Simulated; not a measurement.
# What other settings do to the phonons of BeSe (model cell, started as wurtzite), part 3 of 3

Aim: a phonon run on BeSe (model cell, started as wurtzite) at the usual settings, then tests of other inputs against it.

DFT PBEsol, scalar-relativistic, plane waves, PAW.

So far, highest frequency on the path or at a solved wavevector (cm⁻¹): step 3 (the dispersion) 588; step 5 (q mesh 2×2×2) 590.

The structure was built from a prototype and need not be the compound's stable phase.

**6. Test: Fermi-Dirac smearing 0.25 eV**

The change under test: Fermi-Dirac smearing 0.25 eV. Smearing changes how the states near the Fermi level or the gap screen a displacement. Against the base run the input also has a 2×2×2 q mesh and no typed dielectric and Born tensors.

input.yaml

```yaml
crystal:
  lattice:
    - [3.616498571, 0.0, 0.0]
    - [-1.8082492855, 3.1319796352, 0.0]
    - [0.0, 0.0, 5.9620275777]
  atoms:
    - { symbol: Be, position: [0.3333333333, 0.6666666667, 0.0005601899] }
    - { symbol: Be, position: [0.6666666667, 0.3333333333, 0.5005601899] }
    - { symbol: Se, position: [0.3333333333, 0.6666666667, 0.3744398101] }
    - { symbol: Se, position: [0.6666666667, 0.3333333333, 0.8744398101] }
kpoints:
  mp_grid: { grid: [6, 6, 4] }
hamiltonian:
  xc: pbesol
scf:
  occupations: { method: fermi_dirac, width: 0.25 }
output:
  eigenvalues: true
phonons:
  method: dfpt
  qmesh: [2, 2, 2]
  temperatures: { t_max: 1000, t_step: 50 }
  qpath:
    path:
      - [[0.0, 0.0, 0.0], [0.5, 0.0, 0.0], [0.33333333, 0.33333333, 0.0], [0.0, 0.0, 0.0], [0.0, 0.0, 0.5], [0.5, 0.0, 0.5], [0.33333333, 0.33333333, 0.5], [0.0, 0.0, 0.5]]
      - [[0.5, 0.0, 0.5], [0.5, 0.0, 0.0]]
      - [[0.33333333, 0.33333333, 0.5], [0.33333333, 0.33333333, 0.0]]
    npoints: 10
```

Launch:

```bash
$ dft run input.yaml --threads 4 --pin off --max-ram 7168MiB --backend cpu --events-out ev --progress --plain --runs-dir out
```

Numbers of over 12 decimals in the logs are rounded to 6 here.

The program printed:

```text
[...]
band count auto-derived: 24 (N_el = 36.0; filled up to band 18; 22 by the electrons, moments and atoms)
[...]
Crystal: 4 atoms, lattice volume = 67.531 Å³
Basis set: ecut = 420 eV, 1303 PW (Γ), exchange–correlation on 50×50×80 points (8 copies of the dense FFT grid, shifted against one another)
Bands: 24, of which v1, the nominal top of the filled ones, is band 18 counted from 1 (17 counted from 0)
Symmetry: 12 space group operations
k-points: 21 of 144 (time reversal used)
[...]
SCF iter   1: F=—  HF=-11032.299533 eV  |F-HF|=—  |Δ(HF+E_count)|=         —  Δρ=2.11e-3  dr2=4.17e-3  ethr=1.77e-3  ⟨swp⟩=7.5  Hψ=5263  notcnv=0  defer=1
automatic band count: the SCF goes on with 30 bands, as 24 were too few: they end inside the smearing window of the response
[...]
SCF iter   2: F=—  HF=-11032.298408 eV  |F-HF|=—  |Δ(HF+E_count)|=   1.13e-3  Δρ=1.08e-3  dr2=1.17e-3  ethr=1.16e-5  ⟨swp⟩=2.4  Hψ=1157  notcnv=0  defer=1
[...]
SCF iter   9: F=-11032.298254 eV  HF=-11032.298254 eV  |F-HF|=0.00e0  |Δ(HF+E_count)|=  1.44e-10  Δρ=6.66e-8  dr2=4.91e-12  ethr=1.00e-12  ⟨swp⟩=6.2  Hψ=2923  notcnv=0
SCF 1 converged in 9 iterations: F = -11032.298254 eV  dr2 = 4.91e-12
[...]
SCF iter   1: F=—  HF=-11032.298254 eV  |F-HF|=—  |Δ(HF+E_count)|=         —  Δρ=3.88e-7  dr2=5.68e-11  ethr=8.04e-7  ⟨swp⟩=2.5  Hψ=3385  notcnv=0
eigensolver tolerance schedule: the retry pair's looser diagonalisation over-reported the residual by 5095566.36 of it (diagonalisation noise at an unbounded share of the residual, at the tolerance the schedule requests for it); recorded, not acted on — ethr = c·dr2/N_el stays at c = 1.0e-1
[...]
SCF iter   2: F=—  HF=-11032.298254 eV  |F-HF|=—  |Δ(HF+E_count)|=   2.32e-7  Δρ=2.11e-7  dr2=3.07e-11  ethr=1.00e-12  ⟨swp⟩=3.0  Hψ=1278  notcnv=0
[...]
SCF iter   4: F=-11032.298254 eV  HF=-11032.298254 eV  |F-HF|=1.82e-12  |Δ(HF+E_count)|=  3.64e-12  Δρ=8.78e-8  dr2=4.02e-12  ethr=1.00e-12  ⟨swp⟩=2.8  Hψ=1197  notcnv=0
SCF 2 converged in 4 iterations: F = -11032.298254 eV  dr2 = 4.02e-12
Bands: 22, of which v1, the nominal top of the filled ones, is band 18 counted from 1 (17 counted from 0)
k-points: 47 of 144 (irreducible under 2 space group operations, time reversal used)
[...]
SCF iter   5: F=-11032.298074 eV  HF=-11032.298074 eV  |F-HF|=7.28e-12  |Δ(HF+E_count)|=  1.60e-10  Δρ=7.91e-8  dr2=3.96e-12  ethr=1.00e-12  ⟨swp⟩=4.1  Hψ=2787  notcnv=0
SCF 3 converged in 5 iterations: F = -11032.298074 eV  dr2 = 3.96e-12
[...]
Bands: 19, of which v1, the nominal top of the filled ones, is band 18 counted from 1 (17 counted from 0)
k-points: 90 of 600 (irreducible under 4 space group operations, time reversal used)
[...]
Eigensolver: Dense (90 Hₖ)
SCF iter   1: F=—  HF=-11032.297993 eV  |F-HF|=—  |Δ(HF+E_count)|=         —  Δρ=1.44e-4  dr2=9.73e-6  ethr=1.00e-1
[...]
SCF iter   4: F=-11032.297994 eV  HF=-11032.297994 eV  |F-HF|=1.30e-8  |Δ(HF+E_count)|=   1.31e-7  Δρ=5.31e-6  dr2=1.73e-8  ethr=1.39e-9
SCF 1 converged in 4 iterations: F = -11032.297994 eV  dr2 = 1.73e-8
[...]
SCF converged after 9 iterations
Free energy (F): -11032.298254 eV
[...]
Internal energy: -11032.296685 eV  (E = F + TS)
E sigma→0 (E₀):  -11032.297470 eV
Entropy (-TS):   -0.001569 eV (-0.392 meV/atom)
Fermi energy:    8.556379 eV
[...]
--- Band table (eV; the first three rows and the last of 21) ---
  k-point 0: bands = [... 14 lower, 5.8864, 6.9217, 7.0905, 7.0905, 11.0584, 11.3002, 11.8351, 11.8351, ... 8 higher]
  k-point 1: bands = [... 14 lower, 6.0325, 6.0325, 6.8746, 6.8746, 11.1635, 11.7632, 12.0597, 12.0597, ... 8 higher]
  k-point 2: bands = [... 14 lower, 6.4201, 6.4201, 6.4201, 6.4201, 11.4535, 11.4535, 12.6628, 12.6628, ... 8 higher]
  k-point 20: bands = [... 14 lower, 2.9463, 2.9463, 5.3991, 5.3991, 11.5907, 11.5907, 13.1143, 13.1143, ... 8 higher]
[...]
ASR residual: 2.744e-4 → 0.000e0 eV/Å²; symmetrization residual: 1.173e-6 eV/Å²
  ASR residual per site (eV/Å²): 2.74e-4 2.74e-4 3.64e-5 3.64e-5
[...]
Unit cell's response to a homogeneous field: 3 representative field directions (Σ response iterations 15)
  ε∞ (high-frequency dielectric tensor):
        6.061923     0.000000     0.000000
        0.000000     6.061923     0.000000
        0.000000     0.000000     6.217606
  ε⁰ (static dielectric tensor): not given — the deck does not say what the cell's rigid motions are, and on a molecule in a box or a wire the rigid rotations would enter the sum over the modes at Γ. For a crystal or a slab, whose only rigid motions are the translations, set phonons.rigid_motions: translations.
  Born effective charges Z* (e; rows j = field, columns β = displacement):
    site 0:
         1.45504   -0.00000    0.00000
        -0.00000    1.45504    0.00000
         0.00000    0.00000    1.56361
    site 1:
         1.45504   -0.00000   -0.00000
         0.00000    1.45504   -0.00000
        -0.00000   -0.00000    1.56361
    site 2:
        -1.45504    0.00000    0.00000
         0.00000   -1.45504   -0.00000
        -0.00000   -0.00000   -1.56361
    site 3:
        -1.45504    0.00000    0.00000
         0.00000   -1.45504    0.00000
         0.00000    0.00000   -1.56361
  Z* charge neutrality: 1.532e-3 e pre-enforcement
  solved inside a basis spanned on the 6×6×4 k-mesh, on 10×10×6 k-points, its susceptibility summed on 12×12×6: ε∞ is read to err by 2.3e-2, Z* by 1.8e-2 e; Z* is corrected for what the basis lacks
  optical modes at Γ without the LO–TO term, one row a degenerate level:
      ω (cm⁻¹)  modes    IR ((D/Å)²/amu)
         95.13      2             0.0000
        219.72      1             0.0000
        487.90      2             0.0000
        504.18      1            13.9461
        511.02      2            24.1530
        562.17      1             0.0000
  optical modes at Γ + LO–TO along q̂ = [1.0000, 0.0000, 0.0000]:
      ω (cm⁻¹)  modes    IR ((D/Å)²/amu)
         95.13      2             0.0000
        219.72      1             0.0000
        487.90      2             0.0000
        504.18      1            13.9461
        511.02      1            12.0765
        562.17      1             0.0000
        569.26      1            12.0765
  optical modes at Γ + LO–TO along q̂ = [0.0000, 1.0000, 0.0000]:
      ω (cm⁻¹)  modes    IR ((D/Å)²/amu)
         95.13      2             0.0000
        219.72      1             0.0000
        487.90      2             0.0000
        504.18      1            13.9461
        511.02      1            12.0765
        562.17      1             0.0000
        569.26      1            12.0765
  optical modes at Γ + LO–TO along q̂ = [0.0000, 0.0000, 1.0000]:
      ω (cm⁻¹)  modes    IR ((D/Å)²/amu)
         95.13      2             0.0000
        219.72      1             0.0000
        487.90      2             0.0000
        511.02      2            24.1530
        562.17      1             0.0000
        570.13      1            13.9461
--- Phonons (arbitrary-q DFPT): 4 irreducible q on the 2×2×2 mesh ---
[...]
interpolated dispersion: 94 rows × 12 modes
[...]
```

Elapsed: 58 s, on 4 threads of Arm Neoverse V2, shared host; peak memory 0.84 GiB; 3.6 min of CPU time.

Numbers from this step:

```yaml
sum_rule_residual_before_enforcement: 2.74e-4 eV/Å²
highest_frequency_on_the_path_or_at_a_solved_wavevector: 589.9 cm⁻¹
highest_optical_mode_at_the_zone_centre_no_lo_to_term: 562.2 cm⁻¹
top_of_the_zone_centre_spectrum_with_the_field: 570.1 cm⁻¹
lowest_mode_on_the_q_mesh_acoustic_modes_at_gamma_apart: 73.64 cm⁻¹
```

Frequencies (cm⁻¹) solved at each irreducible wavevector; negative means imaginary. Frequencies by wavevector, by row:

| q in reciprocal lattice units | star | mode 1 | mode 2 | mode 3 | mode 4 | mode 10 | mode 11 | mode 12 |
| --- | --- | --- | --- | --- | --- | --- | --- | --- |
| 0 0 0 | 1 | 0 | 0 | 0 | 95.1 | 511 | 511 | 562.2 |
| 0 0 -0.5 | 1 | 73.6 | 73.6 | 73.6 | 73.6 | 500.1 | 566.1 | 566.1 |
| 0 -0.5 0 | 3 | 95.7 | 132.8 | 133.3 | 172.1 | 498.6 | 552.6 | 567.6 |
| 0 -0.5 -0.5 | 3 | 119.3 | 119.3 | 126.8 | 126.8 | 477.4 | 589.7 | 589.7 |

Without the LO-TO term. Patterns of degenerate modes are one choice out of their space. The modes at Γ (shares of kinetic energy by element, %):

| mode | frequency (cm⁻¹) | symmetry | Be % | Se % |
| --- | --- | --- | --- | --- |
| 1 | 0.0 | acoustic | 10 | 90 |
| 2 | 0.0 | acoustic | 10 | 90 |
| 3 | 0.0 | acoustic | 10 | 90 |
| 4 | 95.1 | E2 | 8 | 92 |
| 5 | 95.1 | E2 | 8 | 92 |
| 6 | 219.7 | B1 | 0 | 100 |
| 7 | 487.9 | E2 | 92 | 8 |
| 8 | 487.9 | E2 | 92 | 8 |
| 9 | 504.2 | A1 | 90 | 10 |
| 10 | 511.0 | E1 | 90 | 10 |
| 11 | 511.0 | E1 | 90 | 10 |
| 12 | 562.2 | B1 | 100 | 0 |

With Fermi-Dirac smearing 0.25 eV the modes at Γ move by up to 0.2 cm⁻¹. The gap is many times the width, so the smearing changes the occupations by next to nothing.

**7. What came out**

| Quantity | Value |
| --- | --- |
| highest optical mode at the zone centre (no LO-TO term), base | 562 cm⁻¹ |
| lowest optical zone-centre mode, base | 95.1 cm⁻¹ |
| highest optical mode at the zone centre (no LO-TO term), response accuracy low | 562 cm⁻¹ |
| lowest optical zone-centre mode, response accuracy low | 95.1 cm⁻¹ |
| highest optical mode at the zone centre (no LO-TO term), Fermi-Dirac smearing 0.25 eV | 562 cm⁻¹ |
| lowest optical zone-centre mode, Fermi-Dirac smearing 0.25 eV | 95.1 cm⁻¹ |

What this shows: Of the tests that ran, the largest move (5.9 cm⁻¹) comes with looser force threshold. With finite displacements and looser force threshold in place of linear response, the modes at Γ move by up to 5.9 cm⁻¹, and the result is not to be trusted. With response accuracy low the modes at Γ move by less than 0.1 cm⁻¹. With Fermi-Dirac smearing 0.25 eV the modes at Γ move by up to 0.2 cm⁻¹. The gap is many times the width, so the smearing changes the occupations by next to nothing. With the field response the log warns that the k mesh is coarse for the force constants too, so the frequencies may not be converged. The program warns that the interpolation holds no quadrupole term, so branches close to Γ can be off in this crystal. The starting cell was built on a prototype and not taken from a measurement, so the phase need not exist. These are harmonic frequencies at zero temperature: anharmonic shifts, linewidths and thermal expansion are left out.

[Logs are printed without paths, hosts, clocks, repeated set-up lines and the standing remarks that a program may print on its own settings, such as how far it seeks lower states.]

[Hosts, paths, dates, database ids (printed as entryN), source tags and the programs' standing remarks are cut or masked in the printed files.]
